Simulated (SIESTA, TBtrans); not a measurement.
# Transport through 21 atomic layers of InP(001), P-terminated, between Au(100) leads (relaxed at zero bias, lead layers held), part 2 of 2

Which level of theory is enough for the transmission of 21 atomic layers of InP(001), P-terminated, between Au(100) leads (relaxed at zero bias, lead layers held)? The current runs along the third cell vector; the first and last atoms are layers of the leads.

SIESTA 5.4.2 and TBtrans 5.4.2; PBE, numerical atomic orbitals (DZP), PseudoDojo norm-conserving files converted to PSML; other levels are named step by step (the session's first sound run).

So far, conductance (G₀): step 5 (T(E) at 0 V, case PBE, DZP, periodic) 0.00379. Also open channels of the lead: step 5 1.83.

## (6) Self-consistent junction, 0 V, case basis SZP

This step: PBE, numerical atomic orbitals (SZP), PseudoDojo norm-conserving files converted to PSML; periodic run of the junction (SIESTA 5.4.2).

Changed here: basis SZP. A smaller basis is cheaper as a rule and a larger one more complete; the conductance shows what that is worth. The electrode was run again at this level first.

DEV.fdf reads:

```
SystemLabel DEV
NumberOfAtoms 47
NumberOfSpecies 3
%block ChemicalSpeciesLabel
  1 79 Au
  2 15 P
  3 49 In
%endblock ChemicalSpeciesLabel
LatticeConstant 1.0 Ang
%block LatticeVectors
  4.170000 0.000000 0.000000
  0.000000 4.170000 0.000000
  0.000000 0.000000 57.897189
%endblock LatticeVectors
AtomicCoordinatesFormat Ang
%block AtomicCoordinatesAndAtomicSpecies
  0.000000 0.000000 1.042500 1
  2.085000 2.085000 1.042500 1
  2.085000 0.000000 3.127500 1
  0.000000 2.085000 3.127500 1
  0.000000 0.000000 5.212500 1
  2.085000 2.085000 5.212500 1
  2.085000 0.000000 7.297500 1
  0.000000 2.085000 7.297500 1
  0.000000 0.000000 9.293120 1
  2.085000 2.085000 9.288013 1
  2.085000 -0.000000 11.209142 1
  -0.000000 2.085000 11.584479 1
  0.000000 -0.000000 12.929326 2
  2.085000 -0.000000 14.462944 3
  2.085000 2.085000 15.928268 2
  0.000000 2.085000 17.413929 3
  0.000000 0.000000 18.895051 2
  2.085000 -0.000000 20.393785 3
  2.085000 2.085000 21.890342 2
  0.000000 2.085000 23.395671 3
  0.000000 -0.000000 24.897943 2
  2.085000 -0.000000 26.402723 3
  2.085000 2.085000 27.906106 2
  -0.000000 2.085000 29.409549 3
  -0.000000 -0.000000 30.914245 2
  2.085000 0.000000 32.416473 3
  2.085000 2.085000 33.921742 2
  0.000000 2.085000 35.418236 3
  0.000000 0.000000 36.916962 2
  2.085000 0.000000 38.398045 3
  2.085000 2.085000 39.883832 2
  0.000000 2.085000 41.350201 3
  -0.000000 -0.000000 42.886793 2
  2.085000 -0.000000 44.234043 1
  -0.000000 2.085000 44.612021 1
  -0.000000 -0.000000 46.540124 1
  2.085000 2.085000 46.547588 1
  2.085000 -0.000000 48.564306 1
  0.000000 2.085000 48.562191 1
  0.000000 0.000000 50.599689 1
  2.085000 2.085000 50.599689 1
  2.085000 0.000000 52.684689 1
  0.000000 2.085000 52.684689 1
  0.000000 0.000000 54.769689 1
  2.085000 2.085000 54.769689 1
  2.085000 0.000000 56.854689 1
  0.000000 2.085000 56.854689 1
%endblock AtomicCoordinatesAndAtomicSpecies
XC.Functional GGA
XC.Authors PBE
PAO.BasisSize SZP
PAO.EnergyShift 0.01 Ry
PAO.SplitNorm 0.15
Mesh.Cutoff 300 Ry
ElectronicTemperature 300 K
Spin non-polarized
MaxSCFIterations 200
SCF.MustConverge true
SCF.DM.Tolerance 0.0001
SCF.H.Tolerance 0.001 eV
SCF.Mixer.Method Pulay
SCF.Mixer.Weight 0.05
SCF.Mixer.History 10
WriteMullikenPop 1
%block kgrid.MonkhorstPack
  6 0 0 0.0
  0 6 0 0.0
  0 0 2 0.0
%endblock kgrid.MonkhorstPack
%block TS.Elecs
  Left
  Right
%endblock TS.Elecs
%block TS.Elec.Left
  HS ELEC.TSHS
  DM-init bulk
  chemical-potential Left
  semi-inf-direction -A3
  electrode-position 1
  bulk true
  Eta 0.0001 eV
  Out-of-core true
  tbt.Out-of-core false
%endblock TS.Elec.Left
%block TS.Elec.Right
  HS ELEC.TSHS
  DM-init bulk
  chemical-potential Right
  semi-inf-direction +A3
  electrode-position end -1
  bulk true
  Eta 0.0001 eV
  Out-of-core true
  tbt.Out-of-core false
%endblock TS.Elec.Right
%block TS.ChemPots
  Left
  Right
%endblock TS.ChemPots
%block TS.ChemPot.Left
  mu V/2
  contour.eq
    begin
      C-Left
      T-Left
    end
%endblock TS.ChemPot.Left
%block TS.Contour.C-Left
  part circle
  from -130.0 eV + V/2 to -10 kT + V/2
  points 40
  method g-legendre
%endblock TS.Contour.C-Left
%block TS.Contour.T-Left
  part tail
  from prev to inf
  points 10
  method g-fermi
%endblock TS.Contour.T-Left
%block TS.ChemPot.Right
  mu -V/2
  contour.eq
    begin
      C-Right
      T-Right
    end
%endblock TS.ChemPot.Right
%block TS.Contour.C-Right
  part circle
  from -130.0 eV - V/2 to -10 kT - V/2
  points 40
  method g-legendre
%endblock TS.Contour.C-Right
%block TS.Contour.T-Right
  part tail
  from prev to inf
  points 10
  method g-fermi
%endblock TS.Contour.T-Right
TS.Elecs.Neglect.Principal true
TS.Contours.Eq.Pole 2.5 eV
%block TS.Contours.nEq
  neq
%endblock TS.Contours.nEq
%block TS.Contour.nEq.neq
  part line
  from -|V|/2 - 5 kT to |V|/2 + 5 kT
  delta 0.02 eV
  method mid-rule
%endblock TS.Contour.nEq.neq
Diag.ParallelOverK true
SaveElectrostaticPotential true
DM.UseSaveDM true
SolutionMethod diagon
TS.HS.Save true
```

The run is started by

```bash
> OMP_NUM_THREADS=1 mpirun -n 4 siesta DEV.fdf > szp.scf0.out
```

It took 8.7 min on 4 MPI ranks of Arm Neoverse V1, shared host; peak memory 1.6 GiB.

Numbers from this step:

| Item | Value |
| --- | --- |
| free energy | -124951.1867 eV |
| Fermi energy | -2.691 eV |
| orbitals | 577 |
| lead step | -0.03365 eV |

Counted from each run's Fermi level, the end layer's on-site energies lie 0.034 eV from those of the bulk electrode, a small step on average. The largest force on an atom between the electrode layers is 0.66 eV/Å.

## (7) Transmission at zero bias, case basis SZP

This step: PBE, numerical atomic orbitals (SZP), PseudoDojo norm-conserving files converted to PSML; Hamiltonian of the periodic cell between leads' self-energies (TBtrans 5.4.2).

TBT.fdf reads:

```
TS.Voltage 0 eV
TBT.HS DEV.TSHS
%block TBT.k
  8 0 0 0.0
  0 8 0 0.0
  0 0 1 0.0
%endblock TBT.k
%block TBT.Contour.line
  from -1.02 eV to 1.02 eV
  delta 0.04 eV
  method mid-rule
%endblock TBT.Contour.line
TBT.T.Bulk true
TBT.DOS.Gf true
TBT.T.Eig 3
TBT.Elecs.Eta 0.0001 eV
%include DEV.fdf
```

The run is started by

```bash
> OMP_NUM_THREADS=1 mpirun -n 4 tbtrans TBT.fdf > szp.tbt0.out
```

Run time: 59 s. Hardware: 4 MPI ranks; peak memory 0.21 GiB.

Numbers from this step:

* transmission at the Fermi level: 0.002732
* open channels of the lead: 1.828
* conductance: 0.002767 G₀
* conductance per area: 1.23e12 S/m²

One spin. Transmission against energy, zero at the Fermi level:

```
energy (eV)  transmission
     -1.000        0.0694
     -0.920       0.00902
     -0.800        0.0101
     -0.720       0.00833
     -0.600       0.00661
     -0.520       0.00570
     -0.440       0.00487
     -0.320       0.00380
     -0.240       0.00329
     -0.160       0.00295
     -0.040       0.00273
      0.000       0.00273
      0.040       0.00278
      0.160       0.00329
      0.240       0.00408
      0.320       0.00558
      0.440        0.0105
      0.520        0.0152
      0.600        0.0159
      0.720        0.0139
      0.800        0.0162
      0.920        0.0397
      1.000         0.138
```

The conductance is 0.00277 G0, 27 % under that of the case PBE, DZP, periodic. At the Fermi level one eigenchannel carries it, with T = 0.0027 (means over the transverse mesh). A single transverse k-point gives 98 % of T at the Fermi level, so the value hangs on the mesh. Per area that is a resistance of 0.811 Ω µm².

## (8) The ladder of levels

This step: transmission of one junction over levels of basis, functional and code, with cost (SIESTA post-processed).

The levels are set side by side. They share one geometry, unless a row names other leads, so they differ by the settings that each row names.

Times from shared hosts. Ladder, by row:

```csv
level,program,"T at E_F, sum over listed spins",conductance (G0),r.m.s. of T(E) from the first row,"core-minutes, all zero-bias steps"
"PBE, DZP, periodic",TBtrans,0.003729,0.003786,0,68.67
basis SZP,TBtrans,0.002732,0.002767,0.01259,39.14
```

1e-10 stands for smaller values and for energies where a level's lead has no channel. Table of transmission by energy, zero at the Fermi level:

```csv
energy (eV),"PBE, DZP, periodic",basis SZP
-1.000,0.0756,0.0694
-0.920,0.0102,0.00902
-0.800,0.0106,0.0101
-0.720,0.00989,0.00833
-0.600,0.00872,0.00661
-0.520,0.00791,0.00570
-0.440,0.00701,0.00487
-0.320,0.00556,0.00380
-0.240,0.00475,0.00329
-0.160,0.00416,0.00295
-0.040,0.00374,0.00273
0.000,0.00373,0.00273
0.040,0.00379,0.00278
0.160,0.00453,0.00329
0.240,0.00578,0.00408
0.320,0.00813,0.00558
0.440,0.0144,0.0105
0.520,0.0167,0.0152
0.600,0.0157,0.0159
0.720,0.0152,0.0139
0.800,0.0195,0.0162
0.920,0.101,0.0397
1.000,0.153,0.138
```

## (9) Outcome

| Property | Result |
| --- | --- |
| conductance, PBE, DZP, periodic | 0.00379 G₀ |
| conductance, basis SZP | 0.00277 G₀ |
| largest force component left on a free atom in the relaxation shown, at its settings | 0.0611 eV/Å |

In words: The conductance is 0.00379 G0 by PBE, DZP, periodic and spans 0.00277 (basis SZP) to 0.00379 G0 (PBE, DZP, periodic) over the 2 levels of the ladder counted here; side tests aren't counted. So the choice matters moderately. In the case PBE, DZP, periodic the junction passes 0.21 % of what the lead's channels allow. Among rungs that give a conductance the cost spans 39 to 69 core-minutes on shared hosts, where costs within about 30 % count as alike and the number of cycles enters too; no other level comes within 10 % of the conductance by PBE, DZP, periodic. The transverse mesh and the energy step were not refined, so the conductance is not shown to be converged. The barrier is strained to the lead's lattice, with one termination and registry; semilocal functionals give it too small a gap. Spin-orbit coupling is left out. Of the session's 8 records, 1 is not shown: repeated electrode runs and relaxations, cycles of the same form as earlier ones, some side tests of settings, or summaries that rest on unsound runs.

[Logs are printed without paths, hosts, clocks, repeated set-up lines and the standing remarks that a program may print on its own settings, such as how far it seeks lower states.]

[Hosts, paths, dates, database ids (printed as entryN), source tags and the programs' standing remarks are cut or masked in the printed files.]
